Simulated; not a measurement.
# Li2O (111) on Mg(0001): work function and capacitance, part 2 of 6

Aim: how a film of Li2O (111) changes the work function of Mg(0001), and how thick it looks to a field.

Plane-wave DFT, PBE-D3(BJ), built-in PAW.

So far, work function, upper face (eV): step 2 (the bare metal) 3.77.

### Step 3. Film on the metal, relaxed, 7 atoms, units 1

System of this step: 1 unit of Li2O (111) on Mg(0001). The cell holds 7 atoms: 4 Mg, 2 Li and 1 O. Its edges and angles: a = 3.267 Å, b = 3.267 Å, c = 29.869 Å, α = 90.0°, β = 90.0°, γ = 120.0°. Regions: metal, 4 atoms (4 Mg); film, 3 atoms (2 Li and 1 O). Vacuum lies along c.

The structure is relaxed first, because levels and dipoles at a surface follow the positions of the outer atoms.

The input, input.yaml:

```yaml
crystal:
  lattice:
    - [3.26683333, 0.0, 0.0]
    - [-1.63341666, 2.82916065, 0.0]
    - [0.0, 0.0, 29.8687185096]
  atoms:
    - { symbol: Mg, position: [0.33333333, 0.66666667, 0.3013185851] }
    - { symbol: Mg, position: [0.0, 0.0, 0.3873678006] }
    - { symbol: Mg, position: [0.33333333, 0.66666667, 0.4734170161] }
    - { symbol: Mg, position: [0.0, 0.0, 0.5594662316] }
    - { symbol: Li, position: [0.0, 0.0, 0.6540300476] }
    - { symbol: O, position: [0.66666666, 0.33333334, 0.6763557312] }
    - { symbol: Li, position: [0.33333333, 0.66666667, 0.6986814149] }
kpoints:
  mp_grid: { grid: [12, 12, 1] }
hamiltonian:
  xc: pbe
  dispersion: d3bj
scf:
  occupations: { method: fermi_dirac, width: 0.1 }
  convergence: { dr2_threshold: 1.0e-09 }
efield:
  axis: 3
  dipole_correction: true
  ramp_position: 0.97
  ramp_width: 0.06
relax:
  f_tol: 0.005
  max_steps: 90
  constraints: [{ sites: [0, 1] }]
output:
  write_potential: true
  write_density: true
  volumetric_format: npy
```

On the command line:

```bash
$ dft run input.yaml --threads 4 --pin off --max-ram 8192MiB --backend cpu --events-out ev --progress --plain --runs-dir out
```

Numbers of over 12 decimals in the logs are rounded to 6 here.

The log of the run:

```text
[...]
Crystal: 7 atoms, lattice volume = 276.059 Å³
Basis set: ecut = 420 eV, 5511 PW (Γ), exchange–correlation on 48×48×400 points (8 copies of the dense FFT grid, shifted against one another)
Bands: 33, of which v1, the nominal top of the filled ones, is band 26 counted from 1 (25 counted from 0)
Symmetry: 6 space group operations
[...]
k-points: 19 of 144 (time reversal used)
[...]
SCF iter   1: F=—  HF=-8675.096576 eV  |F-HF|=—  |Δ(HF+E_count)|=         —  Δρ=1.32e-3  dr2=1.35e-1  ethr=1.77e-3  p=0.056 e·Å  D=3.67e-2 V/Å  ΔV_dip=-1.10 eV  dr2_dipole=3.56e-2  V_vac-E_F(+/−)=2.62/3.71 eV  ⟨swp⟩=9.9  Hψ=3291  notcnv=0
[...]
SCF iter   9: F=-8675.092523 eV  HF=-8675.092523 eV  |F-HF|=3.24e-10  |Δ(HF+E_count)|=   8.13e-9  Δρ=1.85e-7  dr2=2.53e-10  ethr=1.92e-12  p=0.050 e·Å  D=3.31e-2 V/Å  ΔV_dip=-0.99 eV  dr2_dipole=1.58e-11  V_vac-E_F(+/−)=2.77/3.76 eV  ⟨swp⟩=7.6  Hψ=3065  notcnv=0
SCF 1 converged in 9 iterations: F = -8675.092523 eV  dr2 = 2.53e-10
[...]
relax step   1: F+E_penalty+E_count = -8675.09252269 eV  Δ(F+E_penalty+E_count) = +0.000e0 eV  max|allowed force component| = 3.548e-1 eV/Å  Δτ_max = 0.0000 Å  (9 SCF iters, accepted)
[...]
SCF iter  10: F=-8675.140635 eV  HF=-8675.140635 eV  |F-HF|=8.26e-10  |Δ(HF+E_count)|=  1.09e-10  Δρ=1.20e-7  dr2=3.86e-11  ethr=1.92e-12  p=0.033 e·Å  D=2.17e-2 V/Å  ΔV_dip=-0.65 eV  dr2_dipole=1.93e-12  V_vac-E_F(+/−)=3.11/3.76 eV  ⟨swp⟩=7.5  Hψ=3025  notcnv=0
SCF 2 converged in 10 iterations: F = -8675.140635 eV  dr2 = 3.86e-11
[...]
relax step   2: F+E_penalty+E_count = -8675.14063529 eV  Δ(F+E_penalty+E_count) = -4.811e-2 eV  max|allowed force component| = 1.101e-1 eV/Å  Δτ_max = 0.1480 Å  (10 SCF iters, accepted)
SCF iter   1: F=—  HF=-8675.154629 eV  |F-HF|=—  |Δ(HF+E_count)|=         —  Δρ=1.94e-3  dr2=4.94e-2  ethr=7.32e-4  p=0.033 e·Å  D=2.17e-2 V/Å  ΔV_dip=-0.65 eV  dr2_dipole=3.25e-4  V_vac-E_F(+/−)=3.10/3.75 eV  ⟨swp⟩=2.8  Hψ=1210  notcnv=0  defer=3
[...]
SCF iter   9: F=-8675.143432 eV  HF=-8675.143432 eV  |F-HF|=4.18e-11  |Δ(HF+E_count)|=   1.51e-9  Δρ=6.58e-8  dr2=6.85e-12  ethr=1.92e-12  p=0.029 e·Å  D=1.91e-2 V/Å  ΔV_dip=-0.57 eV  dr2_dipole=8.06e-15  V_vac-E_F(+/−)=3.19/3.76 eV  ⟨swp⟩=7.2  Hψ=3041  notcnv=0
SCF 3 converged in 9 iterations: F = -8675.143432 eV  dr2 = 6.85e-12
relax step   3: F+E_penalty+E_count = -8675.14343174 eV  Δ(F+E_penalty+E_count) = -2.796e-3 eV  max|allowed force component| = 3.455e-2 eV/Å  Δτ_max = 0.0589 Å  (9 SCF iters, accepted)
[...]
relax step   4: F+E_penalty+E_count = -8675.14378008 eV  Δ(F+E_penalty+E_count) = -3.483e-4 eV  max|allowed force component| = 3.560e-3 eV/Å  Δτ_max = 0.0221 Å  (8 SCF iters, accepted)
[...]
relax step   5: F+E_penalty+E_count = -8675.14383138 eV  Δ(F+E_penalty+E_count) = -5.129e-5 eV  max|allowed force component| = 3.464e-3 eV/Å  Δτ_max = 0.0151 Å  (8 SCF iters, accepted)
SCF iter   1: F=—  HF=-8675.144072 eV  |F-HF|=—  |Δ(HF+E_count)|=         —  Δρ=2.24e-4  dr2=5.67e-4  ethr=1.13e-5  p=0.029 e·Å  D=1.88e-2 V/Å  ΔV_dip=-0.56 eV  dr2_dipole=1.09e-6  V_vac-E_F(+/−)=3.20/3.76 eV  ⟨swp⟩=2.1  Hψ=1140  notcnv=0  defer=4
[...]
SCF iter   7: F=-8675.143838 eV  HF=-8675.143838 eV  |F-HF|=1.27e-10  |Δ(HF+E_count)|=   5.13e-9  Δρ=1.75e-7  dr2=1.33e-10  ethr=1.92e-12  p=0.029 e·Å  D=1.87e-2 V/Å  ΔV_dip=-0.56 eV  dr2_dipole=3.03e-12  V_vac-E_F(+/−)=3.20/3.76 eV  ⟨swp⟩=8.0  Hψ=3116  notcnv=0
SCF 6 converged in 7 iterations: F = -8675.143838 eV  dr2 = 1.33e-10
relax step   6: F+E_penalty+E_count = -8675.14383789 eV  Δ(F+E_penalty+E_count) = -6.511e-6 eV  max|allowed force component| = 1.415e-3 eV/Å  Δτ_max = 0.0061 Å  (7 SCF iters, accepted)
NSCF: frozen V_eff on 19 k-points
[...]
SCF converged after 7 iterations
Free energy (F): -8675.143838 eV
[...]
Internal energy: -8675.066354 eV  (E = F + TS)
E sigma→0 (E₀):  -8675.105096 eV
Entropy (-TS):   -0.077484 eV (-11.069 meV/atom)
Fermi energy:    0.255868 eV
Dipole field:    D = 0.018731 V/Å  (p = 0.028576 e·Å, saw-weighted, corrected)
Work function:   Φ+ = 3.2008 eV   Φ− = 3.7602 eV
[...]
--- Forces (eV/Å), atoms counted from 1 ---
  atom   1  Mg     0.00000000    -0.00000000     0.03145175
  atom   2  Mg     0.00000000     0.00000000    -0.03175196
  atom   3  Mg     0.00000000     0.00000000     0.00025880
  atom   4  Mg     0.00000000     0.00000000    -0.00007066
  atom   5  Li     0.00000000     0.00000000    -0.00111633
  atom   6  O     -0.00000000    -0.00000000    -0.00018000
  atom   7  Li     0.00000000    -0.00000000     0.00141474
  max |Σ_I F_I| component: 6.33e-6 eV/Å
--- Band table (eV; the first three rows and the last of 19) ---
  k-point 0: bands = [... 22 lower, -2.5010, -1.7014, -0.6632, -0.6632, -0.4560, 1.6861, 2.5386, 3.4285, ... 3 higher]
  k-point 1: bands = [... 22 lower, -2.3931, -1.6313, -0.8115, -0.7171, -0.3392, 1.8111, 2.6556, 3.5462, ... 3 higher]
  k-point 2: bands = [... 22 lower, -2.0980, -1.4303, -1.1495, -0.8595, -0.0017, 2.1730, 3.0004, 3.8908, ... 3 higher]
  k-point 18: bands = [... 22 lower, -0.2422, -0.2268, -0.1589, 0.5009, 0.5256, 0.6002, 1.8035, 2.1697, ... 3 higher]
--- Relaxed structure (6 steps of the walk, 6 accepted, 0 SCFs on fresh bases) ---
  F+E_penalty+E_count = -8675.14383789 eV   max|allowed force component| = 1.415e-3 eV/Å
  atoms:
    - { symbol: Mg, position: [0.333333, 0.666667, 0.301319] }
    - { symbol: Mg, position: [-3.1720658023686026e-17, 2.03918516752818e-17, 0.387368] }
    - { symbol: Mg, position: [0.333333, 0.666667, 0.471162] }
[...]
- { symbol: Li, position: [-3.454497316913968e-17, 2.0391851672400163e-17, 0.662377] }
    - { symbol: O, position: [0.666667, 0.333333, 0.683998] }
    - { symbol: Li, position: [0.333333, 0.666667, 0.704279] }
```

It took 63 s on 4 threads of Intel Xeon at 2.50GHz (Skylake/Cascade Lake), shared host; peak memory 0.62 GiB.

Relaxation path:

```
step  energy less that of the first step (eV)  largest force component (eV/Å)
   1                                   0.0000                          0.3548
   2                                  -0.0481                          0.1101
   3                                  -0.0509                          0.0346
   4                                  -0.0513                          0.0036
   5                                  -0.0513                          0.0035
   6                                  -0.0513                          0.0014
```

Forces are held to the 6 operations that the run works with; a distortion that breaks them can't arise in this run.

The atoms that moved most (Å):

```
atom     dx     dy      dz  length
 Li5  0.000  0.000   0.249   0.249
  O6  0.000  0.000   0.228   0.228
 Li7  0.000  0.000   0.167   0.167
 Mg4  0.000  0.000  -0.110   0.110
 Mg3  0.000  0.000  -0.067   0.067
```

Numbers from this step:

| Property | Result |
| --- | --- |
| energy at zero smearing | -8675.1051 eV |
| work function, upper face | 3.201 eV |
| work function, lower face | 3.760 eV |
| dipole along the normal | 0.02858 e·Å |
| step between the vacuum levels | -0.5595 eV |

Running mean over 2.57 and then 2.667 Å of the planar mean; the ramp of the sawtooth is left out. Table of electron's electrostatic potential energy less the Fermi level by z:

z (Å), electron's electrostatic potential energy less the Fermi level (eV) and a bar from the least value:
```
      3.5       3.76 ##############################
      4.0       3.75 ##############################
      4.5       3.74 ##############################
      5.0       3.71 ##############################
      5.5       3.61 #############################
      6.0       3.35 ############################
      6.5       2.70 ##########################
      7.0       1.59 ######################
      7.5       0.24 ################
      8.0      -1.13 ###########
      8.5      -2.38 ######
      9.0      -3.33 ###
      9.5      -3.77 #
     10.0      -3.89 
     10.5      -3.90 
     11.0      -3.90 
     11.5      -3.95 
     12.0      -4.00 
     12.5      -4.02 
     13.0      -4.02 
     13.5      -4.02 
     14.0      -4.02 
     14.5      -4.00 
     15.0      -4.00 
     15.5      -3.99 
     16.0      -3.91 
     16.5      -3.54 ##
     17.0      -2.74 #####
     17.5      -1.78 #########
     18.0      -0.99 ############
     18.5      -0.52 ##############
     19.0      -0.41 ##############
     19.5      -0.73 #############
     20.0      -1.23 ###########
     20.5      -1.38 ##########
     21.0      -0.97 ############
     21.5      -0.14 ###############
     22.0       0.86 ###################
     22.5       1.81 ######################
     23.0       2.54 #########################
     23.5       2.96 ###########################
     24.0       3.13 ############################
     24.5       3.18 ############################
     25.0       3.19 ############################
     25.5       3.20 ############################
     26.0       3.20 ############################
     26.5       3.20 ############################
```

The relaxation took 6 steps and lowered the energy by 0.051 eV; the largest force on the free atoms ends at 0.0014 eV/Å.

The work function is now 3.20 eV, -0.57 eV from the bare metal.

### Step 4. Single point, 7 atoms, units 1, field 0.1 V/Å

A sawtooth potential applies the field, turning back in the middle of the vacuum. With the dipole correction the typed value is the field outside the slab. The induced dipole is small, so the SCF threshold is tight.

The input, input.yaml:

```yaml
crystal:
  lattice:
    - [3.2668333279, -2.9e-09, 0.0]
    - [-1.6334166614, 2.8291606533, 0.0]
    - [0.0, 0.0, 29.8687185096]
  atoms:
    - { symbol: Mg, position: [0.3333333333, 0.6666666667, 0.3013185851] }
    - { symbol: Mg, position: [0.0, 0.0, 0.3873678006] }
    - { symbol: Mg, position: [0.3333333333, 0.6666666667, 0.4711619952] }
    - { symbol: Mg, position: [0.0, 0.0, 0.5557965679] }
    - { symbol: Li, position: [0.0, 0.0, 0.6623771274] }
    - { symbol: O, position: [0.6666666667, 0.3333333333, 0.6839980045] }
    - { symbol: Li, position: [0.3333333333, 0.6666666667, 0.7042794202] }
kpoints:
  mp_grid: { grid: [12, 12, 1] }
hamiltonian:
  xc: pbe
  dispersion: d3bj
scf:
  occupations: { method: fermi_dirac, width: 0.1 }
  convergence: { dr2_threshold: 1.0e-10 }
efield:
  axis: 3
  dipole_correction: true
  ramp_position: 0.97
  ramp_width: 0.06
  amplitude: 0.1
output:
  write_potential: true
  write_density: true
  volumetric_format: npy
```

The log of the run:

```text
[...]
Crystal: 7 atoms, lattice volume = 276.059 Å³
Basis set: ecut = 420 eV, 5511 PW (Γ)
Bands: 33, of which v1, the nominal top of the filled ones, is band 26 counted from 1 (25 counted from 0)
Symmetry: 6 space group operations
[...]
k-points: 19 of 144 (time reversal used)
[...]
SCF iter   1: F=—  HF=-8680.455236 eV  |F-HF|=—  |Δ(HF+E_count)|=         —  Δρ=5.68e-2  dr2=3.59e1  ethr=3.10e-3  p=0.077 e·Å  D=5.04e-2 V/Å  ΔV_dip=-1.51 eV  dr2_dipole=1.37e1  V_vac-E_F(+/−)=5.75/4.51 eV  ⟨swp⟩=9.9  Hψ=3408  notcnv=0
[...]
SCF iter  13: F=-8675.150410 eV  HF=-8675.150410 eV  |F-HF|=1.46e-11  |Δ(HF+E_count)|=  1.82e-11  Δρ=5.19e-8  dr2=9.64e-12  ethr=1.00e-12  p=0.102 e·Å  D=6.70e-2 V/Å  ΔV_dip=-2.00 eV  dr2_dipole=6.59e-14  V_vac-E_F(+/−)=3.89/3.15 eV  ⟨swp⟩=6.3  Hψ=2132  notcnv=0
SCF 1 converged in 13 iterations: F = -8675.150410 eV  dr2 = 9.64e-12
[...]
SCF converged after 13 iterations
Free energy (F): -8675.150410 eV
[...]
Internal energy: -8675.072807 eV  (E = F + TS)
E sigma→0 (E₀):  -8675.111609 eV
Entropy (-TS):   -0.077602 eV (-11.086 meV/atom)
Fermi energy:    0.214467 eV
Dipole field:    D = 0.066979 V/Å  (p = 0.102183 e·Å, saw-weighted, corrected)
Work function:   not extracted (applied field tilts the vacuum); planar V_es + V_field profile in the machine report
[...]
--- Band table (eV; the first three rows and the last of 19) ---
  k-point 0: bands = [... 22 lower, -2.5315, -1.7095, -0.6560, -0.6560, -0.4941, 1.6414, 2.6582, 3.2764, ... 3 higher]
  k-point 1: bands = [... 22 lower, -2.4218, -1.6406, -0.8047, -0.7098, -0.3776, 1.7653, 2.7785, 3.3934, ... 3 higher]
  k-point 2: bands = [... 22 lower, -2.1190, -1.4441, -1.1443, -0.8522, -0.0425, 2.1248, 3.1310, 3.7391, ... 3 higher]
  k-point 18: bands = [... 22 lower, -0.2836, -0.2683, -0.2002, 0.4600, 0.4834, 0.5588, 1.7618, 2.1300, ... 3 higher]
```

It took 22 s on 4 threads; peak memory 0.63 GiB.

Numbers from this step:

```yaml
energy_at_zero_smearing: -8675.1116 eV
dipole_along_the_normal: 0.1022 e·Å
```

The dipole is 0.102 e·Å.

### Step 5. Atoms held, 7 atoms, units 1, field -0.1 V/Å

input.yaml, as its differences from that of step 4:

```diff
@@ -26,3 +26,3 @@
   ramp_width: 0.06
-  amplitude: 0.1
+  amplitude: -0.1
 output:
```

The log of the run:

```text
[...]
Crystal: 7 atoms, lattice volume = 276.059 Å³
Basis set: ecut = 420 eV, 5511 PW (Γ)
Bands: 33, of which v1, the nominal top of the filled ones, is band 26 counted from 1 (25 counted from 0)
Symmetry: 6 space group operations
[...]
k-points: 19 of 144 (time reversal used)
[...]
SCF iter   1: F=—  HF=-8680.451650 eV  |F-HF|=—  |Δ(HF+E_count)|=         —  Δρ=5.68e-2  dr2=3.72e1  ethr=3.10e-3  p=-0.077 e·Å  D=-5.05e-2 V/Å  ΔV_dip=1.51 eV  dr2_dipole=1.47e1  V_vac-E_F(+/−)=4.55/5.79 eV  ⟨swp⟩=10.3  Hψ=3456  notcnv=0
[...]
SCF iter  13: F=-8675.144695 eV  HF=-8675.144695 eV  |F-HF|=2.36e-11  |Δ(HF+E_count)|=  6.18e-11  Δρ=5.07e-8  dr2=1.20e-11  ethr=1.00e-12  p=-0.045 e·Å  D=-2.95e-2 V/Å  ΔV_dip=0.88 eV  dr2_dipole=5.79e-13  V_vac-E_F(+/−)=2.45/4.32 eV  ⟨swp⟩=7.5  Hψ=2352  notcnv=0
SCF 1 converged in 13 iterations: F = -8675.144695 eV  dr2 = 1.20e-11
[...]
SCF converged after 13 iterations
Free energy (F): -8675.144695 eV
[...]
Internal energy: -8675.067320 eV  (E = F + TS)
E sigma→0 (E₀):  -8675.106007 eV
Entropy (-TS):   -0.077375 eV (-11.054 meV/atom)
Fermi energy:    0.295596 eV
Dipole field:    D = -0.029498 V/Å  (p = -0.045002 e·Å, saw-weighted, corrected)
Work function:   not extracted (applied field tilts the vacuum); planar V_es + V_field profile in the machine report
[...]
--- Band table (eV; the first three rows and the last of 19) ---
  k-point 0: bands = [... 22 lower, -2.4737, -1.6952, -0.6734, -0.6734, -0.4196, 1.7187, 2.3915, 3.4075, ... 3 higher]
  k-point 1: bands = [... 22 lower, -2.3678, -1.6235, -0.8213, -0.7272, -0.3023, 1.8453, 2.5064, 3.5373, ... 3 higher]
  k-point 2: bands = [... 22 lower, -2.0811, -1.4178, -1.1570, -0.8697, 0.0374, 2.2113, 2.8470, 3.9207, ... 3 higher]
  k-point 18: bands = [... 22 lower, -0.2024, -0.1871, -0.1193, 0.5402, 0.5660, 0.6399, 1.8437, 2.2078, ... 3 higher]
```

The job ended after 22 s (4 threads; peak memory 0.62 GiB; 48 s of CPU time).

Numbers from this step:

- energy at zero smearing: -8675.1060 eV
- dipole along the normal: -0.04500 e·Å

The dipole is -0.0450 e·Å.

### Step 6. Response with the atoms held

This step: plane-wave DFT, PBE-D3(BJ), built-in PAW; a film on a metal in a field, atoms held.

The two fields give this film's response with the atoms held: the electronic part.

This step gave:

```yaml
equivalent_conductor_thickness_p_eps_0ae: 14.41 Å
distance_between_the_outer_atoms: 12.04 Å
vacuum_equivalent_thickness: -0.4151 Å
film_thickness: 4.435 Å
```

Local field over the applied field, running mean. From the potentials at -0.1 and 0.1 V/Å; running mean over 2.57 and then 2.667 Å. Table of local field over applied field by z:

```
z (Å)  local field over applied field
    5                           0.939
    6                           0.794
    7                           0.531
    8                           0.241
    9                          0.0568
   10                         -3.2e-4
   11                        -0.00130
   12                          3.0e-4
   13                         -1.5e-4
   14                          2.6e-4
   15                        -0.00171
   16                          0.0114
   17                          0.0633
   18                           0.132
   19                           0.159
   20                           0.170
   21                           0.284
   22                           0.531
   23                           0.783
   24                           0.934
   25                           0.985
```

The induced electron density oscillates, so the rows of the table below give means over windows of 1 Å about each position, cut where the curve ends. Its maxima inside the range that stand out by 2 % of the span (Å: e/Å³ per V/Å): 7.5: 0.00327, 10.5: 3.8e-4, 13.3: 1.1e-4, 16.1: 4.2e-4, 19.4: 0.00167, 20.6: 9.7e-4. Its minima: 9.1: -7.3e-4, 11.6: -1.9e-4, 14.9: -2.1e-4, 17.6: -0.00164, 20.2: -8.7e-4, 21.5: -0.00327.

Electrons, planar mean, per unit field. Induced electron density against z; means over each step:

z (Å), induced electron density (e/Å³ per V/Å) and a bar from the least value:
```
        5    0.00019 ################
        6    0.00085 ####################
        7    0.00253 ##############################
        8    0.00231 #############################
        9   -0.00047 #############
       10    0.00006 ################
       11    0.00008 ################
       12   -0.00013 ###############
       13    0.00008 ################
       14    0.00003 ###############
       15   -0.00015 ##############
       16    0.00029 #################
       17   -0.00056 ############
       18   -0.00124 ########
       19    0.00088 ####################
       20    0.00034 #################
       21   -0.00131 ########
       22   -0.00264 
       23   -0.00093 ##########
       24   -0.00021 ##############
       25   -0.00004 ###############
```

By hand: between -0.1 and 0.1 V/Å the dipole changes by 0.1472 e·Å, a slope of 0.7359 e·Å²/V. A perfect conductor of thickness t has p = ε₀AEt, so t = 180.95 × 0.7359 / 9.242 = 14.41 Å (e/ε₀ = 180.95 V·Å, A in Å²).

From the metal's top layer to the film's top atom it is 4.4 Å, gap included. Seen from far outside, the potential is that of a bare conductor whose surface lies 0.42 Å over the top atom: the vacuum-equivalent thickness, -0.42 Å.

(Continued in part 3 of 6.)

[Logs are printed without paths, hosts, clocks, repeated set-up lines and the standing remarks that a program may print on its own settings, such as how far it seeks lower states.]

[Hosts, paths, dates, database ids (printed as entryN), source tags and the programs' standing remarks are cut or masked in the printed files.]

[Maps of the electrostatic potential energy from the program leave out the sawtooth potential of an applied field or a dipole correction, so their vacuum need not be flat; planar profiles and work functions include it.]
